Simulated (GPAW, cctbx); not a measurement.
# How far are the atoms of BaHf3 from free atoms?

Aim: compute the bonding part of the density of BaHf3, find which reflections carry it, and see how it biases an ordinary refinement.

The cell comes from substitution in a known structure type and wasn't matched to any measured phase. All numbers below are calculated.

## 1. Relax the structure

The density hangs on the geometry, so cell and atoms are relaxed first, with the symmetry held. The cutoff is set higher than for the density because stress converges slowly with plane waves.

Settings: GPAW 26.7.0, PBE, 570 eV, 4×3×3 k-points (along the axes of the calculation cell), Fermi–Dirac width 0.1 eV, BFGS to 0.03 eV/Å.

```text
cell
1.0
     0.000000000    0.000000000    5.267000000
     7.007000000    0.000000000    0.000000000
    -3.503500000    6.068240004    0.000000000
Hf Ba
6 2
Direct
0.250000000 0.854800000 0.145200000
0.750000000 0.145200000 0.290400000
0.250000000 0.290400000 0.145200000
0.750000000 0.145200000 0.854800000
0.250000000 0.854800000 0.709600000
0.750000000 0.709600000 0.854800000
0.750000000 0.666666667 0.333333333
0.250000000 0.333333333 0.666666667
```

```console
$ OMP_NUM_THREADS=1 mpirun -n 4 gpaw python run.py > gpaw.log
```

```text
BFGS:    0      -44.023466        0.288658
BFGS:    1      -44.024734        0.276042
BFGS:    2      -44.038448        0.050848
BFGS:    3      -44.038734        0.045212
BFGS:    4      -44.039727        0.010858
cell  5.3376 7.0193 7.0193  120.00 90.00 90.00
volume 227.755 A^3, largest force 0.003 eV/A, largest stress 0.06 GPa
```

After 4 steps the volume has changed by +1.7 % and the energy by -0.016 eV; the largest stress left is 0.06 GPa. It took 98 s on 4 cores of Intel(R) Xeon(R) Platinum 8375C CPU @ 2.90GHz (Ice Lake) (shared host), peak memory 1.2 GiB.

Relaxed structure: P6_3/mmc (no. 194), a = 7.0193 Å, b = 7.0193 Å, c = 5.3376 Å, α = 90.00°, β = 90.00°, γ = 120.00°.

```csv
atom,mult.,x,y,z
Hf1,6,0.8557,0.1443,1/4
Ba1,2,2/3,1/3,3/4
```

## 2. The all-electron density

X-rays see the whole electron density, so the PAW density is rebuilt with its core regions. Subtracting spherical free atoms from the same code cancels the cores and leaves the deformation density Δρ, the part due to bonding.

Settings: PBE, 450 eV, 5×4×4 k-points (along the axes of the calculation cell), Fermi–Dirac width 0.1 eV; primitive cell of 8 atoms.

```console
$ OMP_NUM_THREADS=1 mpirun -n 4 gpaw python run.py > gpaw.log
```

```text
|iter:   1|       0s |  -44.863185 | +0.25 |       |
|iter:   2|       2s |  -44.954641 | -0.96 | -1.22 |
|iter:   3|       3s |  -45.514108 | -0.74 | -1.25 |
...
|iter:  11|      17s |  -43.854930c| -6.52 | -4.61c|
|iter:  12|      19s |  -43.854934c| -7.11 | -5.06c|
|iter:  13|      20s |  -43.854934c| -7.50c| -5.64c|
```

```text
grid (54, 70, 70)  electrons 544.000  moved by bonding 2.022 e
deformation density beyond 0.5 A of the nuclei: max 0.085, min -0.095 e/A^3
atom        x       y       z   Voronoi charge  moment
Hf1    0.2500  0.8557  0.1443      0.059       0.00
Hf2    0.7500  0.1443  0.2885      0.059       0.00
Hf3    0.2500  0.2885  0.1443      0.059       0.00
Hf4    0.7500  0.1443  0.8557      0.059       0.00
Hf5    0.2500  0.8557  0.7115      0.059       0.00
Hf6    0.7500  0.7115  0.8557      0.059       0.00
Ba7    0.7500  0.6667  0.3333     -0.178       0.00
Ba8    0.2500  0.3333  0.6667     -0.178       0.00
mean inner potential of superposed free atoms 23.428 V
total magnetic moment 0.000 muB
```

Deformation density in a plane through the shortest contact of the Hf atom at the origin, in 0.01 e/Å³ (clipped at ±99); x from -1.6 to 4.6 Å, y from 2.4 down to -2.4 Å:

```text
 -4   0   2   2   0  -3  -5   .   .  -5  -3   0   2   2   0  -4
  1   1   2   3   4   2  -1  -1  -1  -1   2   4   3   2   1   1
  1   0   1   3   5   4   1  -2  -2   1   4   5   3   1   0   1
  0  -1  -2  -1   2   3   2   2   2   2   3   2  -1  -2  -1   0
 -1  -3  -5  -5  -2  -2   0   2   2   0  -2  -2  -5  -5  -3  -1
  0  -3   0  -2   .  -1  -3   1   1  -3  -1   .  -2   0  -3   0
  0  -2   5   .   .  -3  -2   2   2  -2  -3   .   .   5  -2   0
  1  -2   0   2   .  -5  -1   4   4  -1  -6   .   3   0  -2   1
  1  -1  -3   2   0  -6   0   4   4   0  -6   0   1  -3  -1   1
  2   1  -1  -2  -4  -4   0   3   3   0  -4  -4  -2  -1   1   2
  2   1   1  -1  -2  -1   0   2   2   0  -1  -2  -1   1   1   2
  0   0   1   0   0   0   1   1   1   1   0   0   0   1   0   0
 -2  -2  -1   0   0   1   1  -2  -2   1   1   0   0  -1  -2  -2
```

Atoms in or within 0.15 Å of the plane: Hf (0.0, 0.0), Hf (3.0, 0.0) Å. Dots mark points within about 0.45 Å of a nucleus; large values next to them are atomic features.

Ba gains most (-0.18 e) and Hf loses most (+0.06 e), which isn't the order of electronegativity: valence and coordination count too, and Voronoi cells cut space at the midplane whatever the atoms' sizes. Along the shortest contact from the Hf atom at the map's origin, Hf–Hf at 3.04 Å, Δρ is +0.03 e/Å³ at the midpoint: little piles up between the atoms. Point values carry grid noise of about 0.01 e/Å³. The run needed 13 iterations, 32 s.

## 3. From the density to structure factors

The Fourier components of Δρ, added to those of the free atoms, give the static X-ray structure factors; the Mott–Bethe relation turns them into the Fourier components V of the potential that fast electrons feel.

```text
static structure factors of the conventional cell: F in electrons, V (Mott-Bethe) in volts
   h  k  l      d  |F| table  |F| free   |F| DFT   change   |V| free  |V| DFT  change %
   1  0  0  6.0789    84.691    84.579    84.731    0.152     1.845    1.732     -6.1
   1  0  1  4.0109     5.947     6.025     6.373    0.348     1.305    1.192     -8.6
   1  1  0  3.5096    10.191    10.140     9.952   -0.188     0.855    0.808     -5.5
   2  0  0  3.0394   219.612   219.543   219.414   -0.130     6.124    6.148      0.4
   0  0  2  2.6688   461.141   460.810   459.992   -0.818    11.925   12.042      1.0
   2  0  1  2.6412   374.920   374.643   373.809   -0.834     9.683    9.800      1.2
   1  0  2  2.4437    76.009    75.830    75.619   -0.211     1.350    1.375      1.9
   2  1  0  2.2976    96.900    96.832    96.901    0.069     2.514    2.507     -0.3
   1  1  2  2.1244    11.685    11.430    11.328   -0.102     0.430    0.421     -2.2
   2  1  1  2.1104    79.210    78.844    78.724   -0.120     1.092    1.103      1.0
   3  0  0  2.0263    50.579    50.219    50.364    0.145     0.402    0.390     -3.0
   2  0  2  2.0054   198.428   198.109   198.145    0.036     4.401    4.398     -0.1
   3  0  1  1.8944   177.200   176.779   176.539   -0.241     3.536    3.553      0.5
   2  2  0  1.7548   335.368   334.811   335.286    0.475     6.966    6.937     -0.4
```

The largest X-ray change is -0.83 e on 201, 0.2 % of |F|. For electrons V goes as (Z − F)/g², and among components above 0.1 V the largest relative change is this: |V| of 101 moves by -8.6 % (1.30 to 1.19 V) against +5.8 % in |F|. The last three rows still change by up to 0.47 e; the table stops while the angles are still low. The tabulated Hartree–Fock atoms differ from the free DFT atoms by up to 0.56 e, so the choice of reference atom matters too.

## 4. The functional ladder

The same geometry is run with other functionals, to see whether the bonding signal is larger than the spread between approximations. Free atoms are LDA for LDA and PBE otherwise. Any other changed setting is in the row's label.

```csv
run,ΔF 201 (e),ΔF 002 (e),ΔF 101 (e),q(Ba) (e),moved (e),time
PBE,-0.834,-0.818,+0.348,-0.178,2.022,32 s
LDA,-0.782,-0.759,+0.335,-0.166,1.887,30 s
revPBE,-0.839,-0.824,+0.355,-0.182,2.093,31 s
```

At the base's settings ΔF(201) spans -0.839 to -0.782 e, a spread of 7 % of the PBE value; over the three listed reflections the spread is at most 8 %, so sign and size hold across the functionals. Times are from shared hosts.

## 5. What a spherical-atom refinement makes of it

Routine crystallography fits spherical atoms. To see the bias, intensities are simulated from tabulated atoms plus the DFT change ΔF, so that bonding alone can misfit (7300 reflections of the full sphere, merged to the counts below, to 0.5 Å, 1.5 % proportional noise plus counting noise, assumed isotropic U as listed, Δρ smeared by the mean U) and refined with cctbx over different ranges.

```csv
range,data,R1,GooF,U Hf1 (true 0.007),U Ba1 (true 0.0078),largest shift (Å),"Δρ max, min (e/Å³)"
all data,398,0.0035,0.94,0.0070,0.0078,0.0000,"0.47, -0.51"
"low resolution, d > 0.84",98,0.0030,0.97,0.0069,0.0078,0.0000,"0.21, -0.21"
"high order, d < 0.75",267,0.0039,0.91,0.0070,0.0078,0.0001,"0.33, -0.32"
"occupancies free, d > 0.7",157,0.0031,0.99,0.0070,0.0078,0.0000,"0.26, -0.29"
```

With all data GooF is 0.94, so at this noise the bonding hardly shows; the top residual peak lies 1.58 Å from Hf and 1.58 Å from Hf, between them. No U is off by more than 3 s.u. at low resolution. With Hf1 held at 1 and the scale free, the other occupancies refine to Ba1 1.000(0.001), within three s.u. of full.

## 6. Answer

Bonding moves 2.02 e in the primitive cell of BaHf3 and changes the structure factors of the conventional cell in the table above by at most 0.83 e (201, 0.2 %), and among reflections above 2 % of the strongest by up to 1.9 % (110). The shortest bond, Hf–Hf, has Δρ = +0.03 e/Å³ at its midpoint. At the base's settings ΔF(201) spans -0.839 to -0.782 e, a spread of 7 % of the PBE value; over the three listed reflections the spread is at most 8 %, so sign and size hold across the functionals. With all data GooF is 0.94, so at this noise the bonding hardly shows. Limits: static density, frozen cores, no spin–orbit coupling.

[Outputs are excerpts: Python notices, other lines and further rows are left out; steps that failed or that the build refused (PBEsol, TPSS) are not shown.]

[Logs are printed without paths, hosts, clocks, repeated set-up lines and the standing remarks that a program may print on its own settings, such as how far it seeks lower states.]
